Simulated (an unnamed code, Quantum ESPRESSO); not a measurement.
# Charging Ga2S2, 1 layer, part 2 of 4

Wanted: the capacitance of Ga2S2, 1 layer by the effective screening medium.

Quantum ESPRESSO 7.5; plane-wave DFT, PBE, GBRV ultrasoft pseudopotentials; geometry by the unnamed code with PAW datasets.

So far: The structure; Geometry from the unnamed code.

## (3) SCF with pw.x: charge -0.0334 e

ESM with bc3 puts vacuum below and a metal electrode at the cell's upper end, z = c/2, which holds the counter charge and sets the zero of potential. tot_charge counts missing electrons, so a negative value adds electrons. The energies and forces that the log prints for charged cells are not used here.

Level of this step: plane-wave DFT, PBE, GBRV ultrasoft pseudopotentials (Quantum ESPRESSO 7.5).

Contents of q0.in:

```
&control
  prefix = 'q0'
  outdir = './out'
  pseudo_dir = './pseudo'
  calculation = 'scf'
  tprnfor = .true.
/
&system
  ibrav = 0
  nat = 4
  ntyp = 2
  ecutwfc = 40
  ecutrho = 200
  occupations = 'smearing'
  smearing = 'fd'
  degauss = 0.004
  assume_isolated = 'esm'
  esm_bc = 'bc3'
  tot_charge = -0.0334
/
&electrons
  conv_thr = 1e-08
  mixing_beta = 0.4
  electron_maxstep = 120
  mixing_mode = 'local-TF'
/
ATOMIC_SPECIES
  S   32.0600  s_pbe_v1.4.uspp.F.UPF
  Ga  69.7230  ga_pbe_v1.4.uspp.F.UPF
CELL_PARAMETERS angstrom
  3.62862187471094 0.00000000000000 -0.00000000000000
  -1.81431093735547 3.14247872422758 -0.00000000000000
  -0.00000000000000 -0.00000000000000 20.43875161040000
ATOMIC_POSITIONS crystal
  S   0.333333333333 0.666666666667 -0.015607214093
  Ga  0.000000000000 -0.000000000000 0.037398007917
  Ga  0.000000000000 -0.000000000000 0.158308726037
  S   0.333333333333 0.666666666667 0.211313883279
K_POINTS automatic
  24 24 1 0 0 0
```

Run with:

```
OMP_NUM_THREADS=1 mpirun -n 4 pw.x -nk 4 -in q0.in > q0.out
```

The program printed:

```text
Program PWSCF v.7.5 starts
[citation notice left out]

     Parallel version (MPI & OpenMP), running on       4 processor cores
     Number of MPI processes:                 4
     Threads/MPI process:                     1

     MPI processes distributed on     1 nodes
[...]
Current dimensions of program PWSCF are:
     Max number of different atomic species (ntypx) = 10
     Max number of k-points (npk) =  40000
     Max angular momentum in pseudopotentials (lmaxx) =  4
     Message from routine setup:
     using ibrav=0 with symmetry is DISCOURAGED, use correct ibrav instead

     K-points division:     npool     =       4
     Subspace diagonalization in iterative solution of the eigenvalue problem:
     a serial algorithm will be used

     G-vector sticks info
     --------------------
     sticks:   dense  smooth     PW     G-vecs:    dense   smooth      PW
     Sum         649     511    151                75173    53741    8827

     Using Slab Decomposition

     bravais-lattice index     =            0
     lattice parameter (alat)  =       6.8571  a.u.
     unit-cell volume          =    1572.7693 (a.u.)^3
     number of atoms/cell      =            4
     number of atomic types    =            2
     number of electrons       =        50.03
     number of Kohn-Sham states=           30
     kinetic-energy cutoff     =      40.0000  Ry
     charge density cutoff     =     200.0000  Ry
     scf convergence threshold =      1.0E-08
     mixing beta               =       0.4000
     number of iterations used =            8  local-TF  mixing
     Exchange-correlation=  SLA  PW   PBX  PBC
                           (   1   4   3   4   0   0   0)

     Effective Screening Medium Method
     =================================
     Boundary Conditions: Vacuum-Slab-Metal
     total charge in unit cell        =  -0.0334
     grid points for fit at edges     =        4

     celldm(1)=   6.857102  celldm(2)=   0.000000  celldm(3)=   0.000000
     celldm(4)=   0.000000  celldm(5)=   0.000000  celldm(6)=   0.000000

     crystal axes: (cart. coord. in units of alat)
               a(1) = (   1.000000   0.000000  -0.000000 )
               a(2) = (  -0.500000   0.866025  -0.000000 )
               a(3) = (  -0.000000  -0.000000   5.632649 )

     reciprocal axes: (cart. coord. in units 2 pi/alat)
               b(1) = (  1.000000  0.577350  0.000000 )
               b(2) = (  0.000000  1.154701  0.000000 )
               b(3) = (  0.000000  0.000000  0.177536 )

     PseudoPot. # 1 for S  read from file:
     ./pseudo/s_pbe_v1.4.uspp.F.UPF
     Pseudo is Ultrasoft + core correction, Zval =  6.0
     Generated by new atomic code, or converted to UPF format
     Using radial grid of  907 points,  6 beta functions with:
                l(1) =   0
                l(2) =   0
                l(3) =   1
                l(4) =   1
                l(5) =   2
                l(6) =   2
     Q(r) pseudized with  8 coefficients,  rinner =    1.300   1.300   1.300
                                                       1.300   1.300

     PseudoPot. # 2 for Ga read from file:
     ./pseudo/ga_pbe_v1.4.uspp.F.UPF
     Pseudo is Ultrasoft + core correction, Zval = 19.0
     Generated by new atomic code, or converted to UPF format
     Using radial grid of  871 points,  6 beta functions with:
                l(1) =   0
                l(2) =   0
                l(3) =   1
                l(4) =   1
                l(5) =   2
                l(6) =   2
     Q(r) pseudized with  8 coefficients,  rinner =    1.250   1.250   1.250
                                                       1.250   1.250

     atomic species   valence    mass     pseudopotential
     S                 6.00    32.06000     S ( 1.00)
     Ga               19.00    69.72300     Ga( 1.00)

      6 Sym. Ops. (no inversion) found

   Cartesian axes

     site n.     atom                  positions (alat units)
         1        S      tau(   1) = (  -0.0000000   0.5773503  -0.0879100  )
         2        Ga     tau(   2) = (   0.0000000   0.0000000   0.2106498  )
         3        Ga     tau(   3) = (   0.0000000   0.0000000   0.8916974  )
         4        S      tau(   4) = (  -0.0000000   0.5773503   1.1902568  )

     number of k points=    61  Fermi-Dirac smearing, width (Ry)=  0.0040
                       cart. coord. in units 2pi/alat
        k(    1) = (   0.0000000   0.0000000   0.0000000), wk =   0.0034722
        k(    2) = (   0.0000000   0.0481125   0.0000000), wk =   0.0208333
        k(    3) = (   0.0000000   0.0962250   0.0000000), wk =   0.0208333
        k(    4) = (   0.0000000   0.1443376   0.0000000), wk =   0.0208333
        k(    5) = (   0.0000000   0.1924501   0.0000000), wk =   0.0208333
        k(    6) = (   0.0000000   0.2405626   0.0000000), wk =   0.0208333
        k(    7) = (   0.0000000   0.2886751   0.0000000), wk =   0.0208333
        k(    8) = (   0.0000000   0.3367877   0.0000000), wk =   0.0208333
        k(    9) = (   0.0000000   0.3849002   0.0000000), wk =   0.0208333
        k(   10) = (   0.0000000   0.4330127   0.0000000), wk =   0.0208333
[...]
k(   61) = (   0.3333333   0.5773503   0.0000000), wk =   0.0069444

     Dense  grid:    75173 G-vectors     FFT dimensions: (  32,  32, 180)

     Smooth grid:    53741 G-vectors     FFT dimensions: (  27,  27, 160)

     Initial potential from superposition of free atoms

     starting charge      47.9999, renormalised to      50.0334

     negative rho (up, down):  2.301E-03 0.000E+00
     Starting wfcs are   32 randomized atomic wfcs

     Self-consistent Calculation

     iteration #  1     ecut=    40.00 Ry     beta= 0.40
     Davidson diagonalization with overlap
     ethr =  1.00E-02,  avg # of iterations =  6.9

     negative rho (up, down):  5.577E-03 0.000E+00

     total energy              =    -879.37133431 Ry
     estimated scf accuracy    <       6.48586828 Ry

     iteration #  2     ecut=    40.00 Ry     beta= 0.40
[...]
negative rho (up, down):  1.855E-02 0.000E+00

[...]
total energy              =    -878.59137817 Ry
     estimated scf accuracy    <       2.27832946 Ry

     iteration #  3     ecut=    40.00 Ry     beta= 0.40
[...]
negative rho (up, down):  6.822E-03 0.000E+00

[...]
total energy              =    -879.07646648 Ry
     estimated scf accuracy    <       0.00052384 Ry

     iteration # 14     ecut=    40.00 Ry     beta= 0.40
[...]
c_bands:  2 eigenvalues not converged
     c_bands:  1 eigenvalues not converged
     c_bands:  1 eigenvalues not converged
     c_bands:  1 eigenvalues not converged
     c_bands:  1 eigenvalues not converged
     c_bands:  1 eigenvalues not converged
     c_bands:  1 eigenvalues not converged
     c_bands:  1 eigenvalues not converged
     c_bands:  1 eigenvalues not converged
     c_bands:  1 eigenvalues not converged
     c_bands:  1 eigenvalues not converged
[...]
negative rho (up, down):  4.967E-03 0.000E+00

[...]
total energy              =    -879.07743723 Ry
     estimated scf accuracy    <       0.00030130 Ry

[...]
iteration # 18     ecut=    40.00 Ry     beta= 0.40
[...]
c_bands:  2 eigenvalues not converged
     c_bands:  1 eigenvalues not converged
     c_bands:  1 eigenvalues not converged
     c_bands:  1 eigenvalues not converged
     c_bands:  1 eigenvalues not converged
     c_bands:  1 eigenvalues not converged
     c_bands:  1 eigenvalues not converged
[...]
negative rho (up, down):  3.106E-04 0.000E+00

[...]
total energy              =    -879.07710328 Ry
     estimated scf accuracy    <       0.00000437 Ry

     iteration # 19     ecut=    40.00 Ry     beta= 0.40
[...]
c_bands:  1 eigenvalues not converged
     c_bands:  1 eigenvalues not converged
     c_bands:  1 eigenvalues not converged
     c_bands:  1 eigenvalues not converged
     c_bands:  1 eigenvalues not converged
     c_bands:  1 eigenvalues not converged
     c_bands:  1 eigenvalues not converged
     c_bands:  1 eigenvalues not converged
     c_bands:  2 eigenvalues not converged
[...]
negative rho (up, down):  2.816E-04 0.000E+00

[...]
total energy              =    -879.07714139 Ry
     estimated scf accuracy    <       0.00000121 Ry

     iteration # 20     ecut=    40.00 Ry     beta= 0.40
[...]
c_bands:  1 eigenvalues not converged
     c_bands:  1 eigenvalues not converged
     c_bands:  1 eigenvalues not converged
     c_bands:  1 eigenvalues not converged
[...]
negative rho (up, down):  2.740E-04 0.000E+00

[...]
total energy              =    -879.07721821 Ry
     estimated scf accuracy    <       0.00000033 Ry

     iteration # 21     ecut=    40.00 Ry     beta= 0.40
[...]
c_bands:  1 eigenvalues not converged
     c_bands:  1 eigenvalues not converged
[...]
negative rho (up, down):  2.854E-04 0.000E+00

[...]
total energy              =    -879.07705717 Ry
     estimated scf accuracy    <       0.00000014 Ry

     iteration # 22     ecut=    40.00 Ry     beta= 0.40
[...]
c_bands:  1 eigenvalues not converged
     c_bands:  1 eigenvalues not converged
[...]
negative rho (up, down):  3.169E-04 0.000E+00

[...]
total energy              =    -879.07705540 Ry
     estimated scf accuracy    <       0.00000018 Ry

     iteration # 23     ecut=    40.00 Ry     beta= 0.40
[...]
c_bands:  1 eigenvalues not converged
[...]
negative rho (up, down):  3.186E-04 0.000E+00

[...]
total energy              =    -879.07706402 Ry
     estimated scf accuracy    <       0.00000001 Ry

     iteration # 24     ecut=    40.00 Ry     beta= 0.40
[...]
c_bands:  1 eigenvalues not converged
[...]
negative rho (up, down):  3.151E-04 0.000E+00

[...]
total energy              =    -879.07708671 Ry
     estimated scf accuracy    <       0.00000002 Ry

     iteration # 25     ecut=    40.00 Ry     beta= 0.40
[...]
c_bands:  1 eigenvalues not converged
[...]
negative rho (up, down):  3.167E-04 0.000E+00

[...]
End of self-consistent calculation

          k = 0.0000 0.0000 0.0000 (  6641 PWs)   bands (ev):

   -97.2577 -97.2577 -97.2136 -97.2104 -97.2104 -97.1674 -17.8406 -17.7152
   -17.7152 -17.6523 -17.6523 -17.6251 -17.6251 -17.5660 -17.4849 -17.4849
   -16.9080 -16.6047  -9.5641  -6.9168  -4.5692  -4.5692  -4.4373  -4.4373
    -3.7643  -1.2866  -0.1722   0.9663   1.6318   2.1779

          k = 0.0000 0.0481 0.0000 (  6624 PWs)   bands (ev):

   -97.2576 -97.2576 -97.2135 -97.2104 -97.2104 -97.1674 -17.8417 -17.7210
   -17.7146 -17.6620 -17.6516 -17.6295 -17.6244 -17.5568 -17.4850 -17.4828
   -16.8844 -16.5850  -9.5520  -6.9150  -4.7105  -4.5966  -4.5706  -4.4624
    -3.7368  -1.1699  -0.0615   0.9852   1.5376   2.2069

          k = 0.0000 0.0962 0.0000 (  6668 PWs)   bands (ev):

   -97.2578 -97.2577 -97.2136 -97.2106 -97.2105 -97.1675 -17.8455 -17.7357
   -17.7128 -17.6874 -17.6497 -17.6340 -17.6222 -17.5421 -17.4854 -17.4758
   -16.8157 -16.5266  -9.5175  -6.9160  -5.0609  -4.9050  -4.6751  -4.5343
    -3.6913  -0.8877   0.2026   1.0248   1.3496   2.2484

          k = 0.0000 0.1443 0.0000 (  6660 PWs)   bands (ev):

   -97.2578 -97.2577 -97.2136 -97.2106 -97.2105 -97.1674 -17.8537 -17.7533
   -17.7180 -17.7103 -17.6466 -17.6372 -17.6184 -17.5328 -17.4859 -17.4635
   -16.7076 -16.4322  -9.4672  -6.9444  -5.5112  -5.3166  -4.7945  -4.6437
    -3.6607  -0.5682   0.3584   1.0730   1.3319   2.2330

          k = 0.0000 0.1925 0.0000 (  6692 PWs)   bands (ev):

   -97.2580 -97.2578 -97.2136 -97.2108 -97.2106 -97.1674 -17.8675 -17.7699
   -17.7464 -17.7074 -17.6425 -17.6405 -17.6132 -17.5293 -17.4865 -17.4480
   -16.5660 -16.3058  -9.4138  -7.0573  -5.9848  -5.6781  -4.9414  -4.7785
    -3.6545  -0.3234   0.1515   1.2691   1.5506   2.1396

          k = 0.0000 0.2406 0.0000 (  6706 PWs)   bands (ev):

   -97.2581 -97.2579 -97.2136 -97.2109 -97.2106 -97.1674 -17.8863 -17.7903
   -17.7636 -17.7047 -17.6440 -17.6374 -17.6068 -17.5290 -17.4873 -17.4323
   -16.3970 -16.1525  -9.3797  -7.3232  -6.4239  -5.8783  -5.1017  -4.9259
    -3.6823  -0.2354  -0.1631   1.4646   1.8113   2.0643

[...]
the Fermi energy is    -1.1998 ev

!    total energy              =    -879.07708512 Ry
     estimated scf accuracy    <          6.4E-09 Ry
     smearing contrib. (-TS)   =      -0.00035225 Ry
     internal energy E=F+TS    =    -879.07673287 Ry

     The total energy is F=E-TS. E is the sum of the following terms:
     one-electron contribution =  -22019.62346908 Ry
     hartree contribution      =   11008.03675469 Ry
     xc contribution           =    -113.97022519 Ry
     ewald contribution        =   10246.48020670 Ry

     convergence has been achieved in  25 iterations

     negative rho (up, down):  3.167E-04 0.000E+00

     Forces acting on atoms (cartesian axes, Ry/au):

     atom    1 type  1   force =    -0.00000000   -0.00000000    0.00070088
     atom    2 type  2   force =     0.00000000   -0.00000000   -0.00055643
     atom    3 type  2   force =     0.00000000    0.00000000   -0.00300273
     atom    4 type  1   force =     0.00000000    0.00000000    0.00314163

     Total force =     0.004437     Total SCF correction =     0.000267

[...]
=------------------------------------------------------------------------------=
   JOB DONE.
=------------------------------------------------------------------------------=
[...]
```

Read from the output:

- Fermi energy: -1.200 eV
- vacuum line at the lower end of the cell, over the Fermi level: 3.846 eV
- slope of the potential above: -0.5278 eV/Å
- vacuum line at the upper end of the cell, over the Fermi level: 1.201 eV

Electrostatic potential energy of an electron; zero at the Fermi level. The potential energy, planar mean by z:

z (Å), potential energy, planar mean (eV) and a bar from the least value:
```
      -10        3.8 ##############################
       -9        3.8 ##############################
       -8        3.8 ##############################
       -7        3.8 ##############################
       -6        3.8 ##############################
       -5        3.8 ##############################
       -4        3.8 ##############################
       -3        3.8 ##############################
       -2        3.6 ##############################
       -1       -1.1 #####################
        0      -11.8 
        1       -9.0 #####
        2        0.4 ########################
        3       -9.1 #####
        4      -11.9 
        5       -1.2 ####################
        6        3.2 #############################
        7        2.9 ############################
        8        2.4 ###########################
        9        1.8 ##########################
       10        1.3 #########################
```

The run needed 25 iterations to bring the estimated error under 1e-08 Ry.

Inside the slab this potential holds the local part of the pseudopotentials, which can be repulsive at the nuclei; only its value in the vacuum has a meaning of its own.

Gauss's law asks for a slope of 180.95 q/A = -0.530 eV/Å in the gap; the run gives -0.528.

## (4) SCF with pw.x: charge -0.0167 e

The charge is stepped; where the run before has converged, its density is the start.

q1.in is the input of step 3 with these lines changed:

```diff
@@ -1,3 +1,3 @@
 &control
-  prefix = 'q0'
+  prefix = 'q1'
   outdir = './out'
@@ -18,3 +18,3 @@
   esm_bc = 'bc3'
-  tot_charge = -0.0334
+  tot_charge = -0.0167
 /
@@ -25,2 +25,3 @@
   mixing_mode = 'local-TF'
+  startingpot = 'file'
 /
```

Run with:

```
cp -r out/q0.save out/q1.save
OMP_NUM_THREADS=1 mpirun -n 4 pw.x -nk 4 -in q1.in > q1.out
```

The program printed:

```text
[banner, memory and clock lines left out]
Program PWSCF v.7.5 starts
[...]
Message from routine setup:
[...]
number of electrons       =        50.02
     number of Kohn-Sham states=           30
     kinetic-energy cutoff     =      40.0000  Ry
     charge density cutoff     =     200.0000  Ry
[...]
number of k points=    61  Fermi-Dirac smearing, width (Ry)=  0.0040
[...]
Dense  grid:    75173 G-vectors     FFT dimensions: (  32,  32, 180)
[...]
The initial density is read from file :
[...]
negative rho (up, down):  3.166E-04 0.000E+00
     Starting wfcs are   32 randomized atomic wfcs
[...]
negative rho (up, down):  2.444E-04 0.000E+00
[...]
estimated scf accuracy    <       0.01180299 Ry
[...]
negative rho (up, down):  1.723E-04 0.000E+00
[...]
estimated scf accuracy    <       0.00775222 Ry
[...]
negative rho (up, down):  1.648E-04 0.000E+00
[...]
estimated scf accuracy    <       0.00074644 Ry
[...]
negative rho (up, down):  1.312E-04 0.000E+00
[...]
estimated scf accuracy    <       0.00040248 Ry
[...]
negative rho (up, down):  5.968E-05 0.000E+00
[...]
estimated scf accuracy    <       0.00017352 Ry
[...]
negative rho (up, down):  5.459E-05 0.000E+00
[...]
estimated scf accuracy    <       0.00004079 Ry
[...]
negative rho (up, down):  5.549E-05 0.000E+00
[...]
estimated scf accuracy    <       0.00003407 Ry
[...]
negative rho (up, down):  8.821E-05 0.000E+00
[...]
estimated scf accuracy    <       0.00002000 Ry
[...]
negative rho (up, down):  1.499E-04 0.000E+00
[...]
estimated scf accuracy    <       0.00002181 Ry
[...]
negative rho (up, down):  2.127E-04 0.000E+00
[...]
estimated scf accuracy    <       0.00000419 Ry
[...]
negative rho (up, down):  1.662E-04 0.000E+00
[...]
estimated scf accuracy    <       0.00000243 Ry
[...]
negative rho (up, down):  2.446E-04 0.000E+00
[...]
estimated scf accuracy    <       0.00000116 Ry
[...]
negative rho (up, down):  2.903E-04 0.000E+00
[...]
estimated scf accuracy    <       0.00000074 Ry
[...]
negative rho (up, down):  3.269E-04 0.000E+00
[...]
estimated scf accuracy    <       0.00000023 Ry
[...]
negative rho (up, down):  3.261E-04 0.000E+00
[...]
estimated scf accuracy    <       0.00000002 Ry
[...]
negative rho (up, down):  3.239E-04 0.000E+00
[...]
estimated scf accuracy    <       0.00000003 Ry
[...]
negative rho (up, down):  3.200E-04 0.000E+00
[...]
estimated scf accuracy    <       0.00000002 Ry
[...]
negative rho (up, down):  3.258E-04 0.000E+00
[...]
estimated scf accuracy    <       0.00000002 Ry
[...]
negative rho (up, down):  3.305E-04 0.000E+00
[...]
estimated scf accuracy    <       0.00000002 Ry
[...]
negative rho (up, down):  3.299E-04 0.000E+00
[...]
the Fermi energy is    -2.5347 ev
!    total energy              =    -879.07477006 Ry
     estimated scf accuracy    <          8.5E-09 Ry
     smearing contrib. (-TS)   =      -0.00021665 Ry
     internal energy E=F+TS    =    -879.07455341 Ry
[...]
one-electron contribution =  -22014.86008368 Ry
     hartree contribution      =   11003.26743678 Ry
     xc contribution           =    -113.96211322 Ry
     ewald contribution        =   10246.48020670 Ry
     convergence has been achieved in  20 iterations
     negative rho (up, down):  3.299E-04 0.000E+00
[...]
Total force =     0.002307     Total SCF correction =     0.000626
[...]
```

Numbers from this step:

* Fermi energy: -2.535 eV
* vacuum line at the lower end of the cell, over the Fermi level: 3.869 eV
* slope of the potential above: -0.2639 eV/Å
* vacuum line at the upper end of the cell, over the Fermi level: 2.535 eV

The electrode's potential over the Fermi level goes from 1.201 to 2.535 eV, the far face's from 3.846 to 3.869 eV.

[end of part 2 of 4]

[Logs are printed without paths, hosts, clocks, repeated set-up lines and the standing remarks that a program may print on its own settings, such as how far it seeks lower states.]

[Hosts, paths, dates, database ids (printed as entryN), source tags and the programs' standing remarks are cut or masked in the printed files.]

[Maps of the electrostatic potential energy from the unnamed code leave out the sawtooth potential of an applied field or a dipole correction, so their vacuum need not be flat; planar profiles and work functions include it.]
